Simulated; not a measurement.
# What other settings do to the phonons of NaNF6 (built on the sites of a database entry of NaSbF6)

Which inputs matter for the phonons of NaNF6 (built on the sites of a database entry of NaSbF6), and which break the run?

Main program and level: unnamed code; DFT PBEsol, scalar-relativistic, plane waves, PAW.

Report form: the programs' logs are mostly left out.

The structure was built from a prototype and need not be the compound's stable phase.

## (1) The structure

The structure is cubic, space group Fm-3m (No. 225). Conventional cell: a = 7.777 Å, b = 7.777 Å, c = 7.777 Å, α = 90.00°, β = 90.00°, γ = 90.00°. Na has 6 F at 2.33 Å nearest. N has 6 F at 1.55 Å nearest. Nearest to F lie 1 N at 1.55 Å and 1 Na at 2.33 Å. Farther neighbours and most contacts between anions are not listed.

## (2) Modes at Γ

The cell comes from relaxations at this level that are not shown. The zone centre comes first: it holds the modes that light can see, as far as symmetry allows. The response to a homogeneous field gives the Born charges and the dielectric tensor.

input.yaml

```yaml
crystal:
  lattice:
    - [0.0, 3.8883187031, 3.8883187031]
    - [3.8883187031, 0.0, 3.8883187031]
    - [3.8883187031, 3.8883187031, 0.0]
  atoms:
    - { symbol: Na, position: [0.5, 0.5, 0.5] }
    - { symbol: "N", position: [0.0, 0.0, 0.0] }
    - { symbol: F, position: [0.8001369953, 0.1998630047, 0.1998630047] }
    - { symbol: F, position: [0.1998630047, 0.8001369953, 0.1998630047] }
    - { symbol: F, position: [0.1998630047, 0.8001369953, 0.8001369953] }
    - { symbol: F, position: [0.8001369953, 0.1998630047, 0.8001369953] }
    - { symbol: F, position: [0.1998630047, 0.1998630047, 0.8001369953] }
    - { symbol: F, position: [0.8001369953, 0.8001369953, 0.1998630047] }
kpoints:
  mp_grid: { grid: [6, 6, 6] }
hamiltonian:
  xc: pbesol
scf:
  occupations: { method: fixed }
output:
  eigenvalues: true
phonons:
  method: dfpt
  dielectric: true
  rigid_motions: translations
```

The run is started by

```sh
> dft run input.yaml --threads 8 --pin off --max-ram 14336MiB --backend cpu --events-out ev --progress --plain --runs-dir out
```

Elapsed: 45 s, on 8 threads of Arm Neoverse V2, shared host; peak memory 1.4 GiB; 5.4 min of CPU time.

Numbers from this step:

```yaml
gap_on_the_k_mesh: 1.878 eV
volume_per_atom: 14.70 Å³
sum_rule_residual_before_enforcement: 2.31e-4 eV/Å²
miss_of_the_charge_sum_rule: 0.003142 e
estimated_error_of_the_dielectric_tensor: 0.003227
estimated_error_of_the_born_charges: 0.01135 e
point_group: m-3m
highest_optical_mode_at_the_zone_centre_no_lo_to_term: 691.2 cm⁻¹
lowest_optical_zone_centre_mode: -69.87 cm⁻¹
mean_high_frequency_dielectric_constant: 1.929
largest_born_charge_third_of_the_trace: 3.351 e
top_of_the_zone_centre_spectrum_with_the_field: 783.5 cm⁻¹
```

Without the LO-TO term. Patterns of degenerate modes are one choice out of their space. The modes at Γ (shares of kinetic energy by element, %) (negative means imaginary):

```
mode  frequency (cm⁻¹)  symmetry  Na %  N %  F %
   1             -69.9       T1g     0    0  100
   2             -69.9       T1g     0    0  100
   3             -69.9       T1g     0    0  100
   4               0.0  acoustic    15    9   76
   5               0.0  acoustic    15    9   75
   6               0.0  acoustic    15    9   75
   7             105.4       T1u    81    0   19
   8             105.4       T1u    81    0   19
   9             105.4       T1u    81    0   19
  10             308.2       T2u     0    0  100
  11             308.2       T2u     0    0  100
  12             308.2       T2u     0    0  100
  13             322.0        Eg     0    0  100
  14             322.0        Eg     0    0  100
  15             346.7       T1u     3   22   75
  16             346.7       T1u     3   22   75
  17             346.7       T1u     3   22   75
  18             465.2       T2g     0    0  100
  19             465.2       T2g     0    0  100
  20             465.2       T2g     0    0  100
  21             617.2       A1g     0    0  100
  22             691.2       T1u     1   69   30
  23             691.2       T1u     1   69   30
  24             691.2       T1u     1   69   30
```

Displacements in mode 3 (-69.9 cm⁻¹), the largest set to 1:
```
Na1  0.00  0.00  0.00
N2   0.00  0.00  0.00
F3   0.00 -1.00  0.74
F4   1.00  0.00 -0.83
F5   0.00  1.00 -0.74
F6  -1.00  0.00  0.83
F7  -0.74  0.83  0.00
F8   0.74 -0.83  0.00
```

Displacements in mode 12 (308.2 cm⁻¹), the largest set to 1:
```
Na1  0.00  0.00  0.00
N2   0.00  0.00  0.00
F3   0.00 -1.00 -0.13
F4  -0.09  0.00  0.13
F5   0.00 -1.00 -0.13
F6  -0.09  0.00  0.13
F7   0.09  1.00  0.00
F8   0.09  1.00  0.00
```

Before it was imposed, the acoustic sum rule was missed by 2.3e-4 eV/Å² and the charge sum rule by 0.0031 e. Small misses are needed for a sound result but don't prove that mesh and cutoff are converged. The lowest optical mode is imaginary, 69.9i cm⁻¹, so the energy falls along it.

## (3) Phonons on a q mesh

Stability and thermal properties need the whole zone. Linear response on a 2×2×2 q mesh gives force constants as far as a supercell of that size would, and the tensors from the zone-centre run are typed in so that the long-range dipole term is interpolated apart.

input.yaml, the sections that differ from step 2:

```yaml
phonons:
  method: dfpt
  qmesh: [2, 2, 2]
  temperatures: { t_max: 1000, t_step: 50 }
  qpath:
    path:
      - [[0.0, 0.0, 0.0], [0.5, 0.0, 0.5], [0.625, 0.25, 0.625]]
      - [[0.375, 0.375, 0.75], [0.0, 0.0, 0.0], [0.5, 0.5, 0.5], [0.5, 0.25, 0.75], [0.5, 0.0, 0.5]]
    npoints: 10
  non_analytic_term:
    high_frequency_dielectric_tensor: [[1.9293, 0.0, 0.0], [0.0, 1.9293, 0.0], [0.0, 0.0, 1.9293]]
    born_effective_charges:
      - { species: Na, tensor: [[1.2919, 0.0, 0.0], [0.0, 1.2919, 0.0], [0.0, 0.0, 1.2919]] }
      - { species: "N", tensor: [[3.3514, 0.0, 0.0], [0.0, 3.3514, 0.0], [0.0, 0.0, 3.3514]] }
      - { species: F, tensor: [[-1.6037, 0.0, 0.0], [0.0, -0.359, 0.0], [0.0, 0.0, -0.359]] }
      - { species: F, tensor: [[-0.359, 0.0, 0.0], [0.0, -1.6037, 0.0], [0.0, 0.0, -0.359]] }
      - { species: F, tensor: [[-1.6037, 0.0, 0.0], [0.0, -0.359, 0.0], [0.0, 0.0, -0.359]] }
      - { species: F, tensor: [[-0.359, 0.0, 0.0], [0.0, -1.6037, 0.0], [0.0, 0.0, -0.359]] }
      - { species: F, tensor: [[-0.359, 0.0, 0.0], [0.0, -0.359, 0.0], [0.0, 0.0, -1.6037]] }
      - { species: F, tensor: [[-0.359, 0.0, 0.0], [0.0, -0.359, 0.0], [0.0, 0.0, -1.6037]] }
    source: "zone-centre run at this cell"
# crystal, kpoints, hamiltonian, scf, output: as in step 2
```

The job ended after 60 s (8 threads; peak memory 1.4 GiB; 7.4 min of CPU time).

This step gave:

```yaml
sum_rule_residual_before_enforcement: 2.46e-4 eV/Å²
lowest_frequency_on_the_path: -69.87 cm⁻¹
highest_frequency_on_the_path_or_at_a_solved_wavevector: 783.5 cm⁻¹
lowest_mode_on_the_q_mesh_acoustic_modes_at_gamma_apart: -69.87 cm⁻¹
```

Frequencies (cm⁻¹) solved at each irreducible wavevector; negative means imaginary. Frequencies by wavevector, by row:

```
q in reciprocal lattice units  star  mode 1  mode 2  mode 3  mode 4  mode 22  mode 23  mode 24
                        0 0 0     1   -69.9   -69.9   -69.9       0    691.2    691.2    691.2
                     0 0 -0.5     4   -69.4   -69.4   -67.5      42    676.2    676.2    781.4
                  0 -0.5 -0.5     3   -69.6   -63.8   -63.8   -15.1    696.6    696.6    715.9
```

Symmetry leaves 3 wavevectors to solve. The lowest mode among them, the acoustic zeros apart, lies at Γ and is imaginary, 69.9i cm⁻¹, so the energy falls along it.

## (4) Test: three SCF iterations

The change under test: three SCF iterations. The ground state may not be reached. Against the base run the input also has no typed dielectric and Born tensors and no q mesh.

input.yaml, the sections that differ from step 3:

```yaml
scf:
  occupations: { method: fixed }
  max_iter: 3
phonons:
  method: dfpt
# crystal, kpoints, hamiltonian, output: as in step 3
```

Elapsed: 1.2 s, on 8 threads; peak memory 0.54 GiB.

The program's message: “did not converge after 3 iterations: dr2 = 1.61e-3 (threshold 1.00e-10), under the density mixer `msr1`, which `scf.mixing.algorithm: auto` chose by the deck's other keys (type `scf.mixing.algorithm: …”

The fault put into the input: too few SCF iterations.

## (5) Test: no field response

The change under test: no field response. 

The program solved the field response by itself, so the dipole term is present after all.

input.yaml, as its differences from that of step 4:

```diff
@@ -20,3 +20,2 @@
   occupations: { method: fixed }
-  max_iter: 3
 output:
@@ -25 +24,8 @@
   method: dfpt
+  qmesh: [2, 2, 2]
+  temperatures: { t_max: 1000, t_step: 50 }
+  qpath:
+    path:
+      - [[0.0, 0.0, 0.0], [0.5, 0.0, 0.5], [0.625, 0.25, 0.625]]
+      - [[0.375, 0.375, 0.75], [0.0, 0.0, 0.0], [0.5, 0.5, 0.5], [0.5, 0.25, 0.75], [0.5, 0.0, 0.5]]
+    npoints: 10
```

Elapsed: 55 s, on 8 threads; peak memory 1.4 GiB.

This step gave:

* miss of the charge sum rule: 1.59e-5 e

Frequencies (cm⁻¹) solved at each irreducible wavevector; negative means imaginary. Frequencies by wavevector, by row:

```
q in reciprocal lattice units  star  mode 1  mode 2  mode 3  mode 4  mode 22  mode 23  mode 24
                        0 0 0     1   -69.9   -69.9   -69.9       0    691.2    691.2    691.2
                     0 0 -0.5     4   -69.4   -69.4   -67.5      42    676.2    676.2    781.4
                  0 -0.5 -0.5     3   -69.6   -63.8   -63.8   -15.1    696.6    696.6    715.9
```

Without the LO-TO term. Patterns of degenerate modes are one choice out of their space. The modes at Γ (shares of kinetic energy by element, %) (negative means imaginary):

```
mode  frequency (cm⁻¹)  symmetry  Na %  N %  F %
   1             -69.9       T1g     0    0  100
   2             -69.9       T1g     0    0  100
   3             -69.9       T1g     0    0  100
   4               0.0  acoustic    15    9   75
   5               0.0  acoustic    15    9   75
   6               0.0  acoustic    15    9   75
   7             105.4       T1u    81    0   19
   8             105.4       T1u    81    0   19
   9             105.4       T1u    81    0   19
  10             308.2       T2u     0    0  100
  11             308.2       T2u     0    0  100
  12             308.2       T2u     0    0  100
  13             322.0        Eg     0    0  100
  14             322.0        Eg     0    0  100
  15             346.7       T1u     3   22   75
  16             346.7       T1u     3   22   75
  17             346.7       T1u     3   22   75
  18             465.2       T2g     0    0  100
  19             465.2       T2g     0    0  100
  20             465.2       T2g     0    0  100
  21             617.2       A1g     0    0  100
  22             691.2       T1u     1   69   30
  23             691.2       T1u     1   69   30
  24             691.2       T1u     1   69   30
```

With no field response the modes on the same q mesh, paired by rank, move by less than 0.1 cm⁻¹.

## (6) Results

```json
{
 "highest optical mode at the zone centre (no LO-TO term), base": "691 cm⁻¹",
 "lowest optical zone-centre mode, base": "-69.9 cm⁻¹",
 "highest optical mode at the zone centre (no LO-TO term), no field response": "691 cm⁻¹",
 "lowest optical zone-centre mode, no field response": "-69.9 cm⁻¹"
}
```

In words: With three SCF iterations the run did not converge: too few SCF iterations. With no field response the modes on the same q mesh, paired by rank, move by less than 0.1 cm⁻¹. The base run itself has imaginary modes: it ran to its end, but the structure is not a minimum. The program warns that the interpolation holds no quadrupole term, so branches close to Γ can be off in this crystal. The starting cell was built on a prototype and not taken from a measurement, so the phase need not exist. These are harmonic frequencies at zero temperature: anharmonic shifts, linewidths and thermal expansion are left out.

[Logs are printed without paths, hosts, clocks, repeated set-up lines and the standing remarks that a program may print on its own settings, such as how far it seeks lower states.]

[Hosts, paths, dates, database ids (printed as entryN), source tags and the programs' standing remarks are cut or masked in the printed files.]
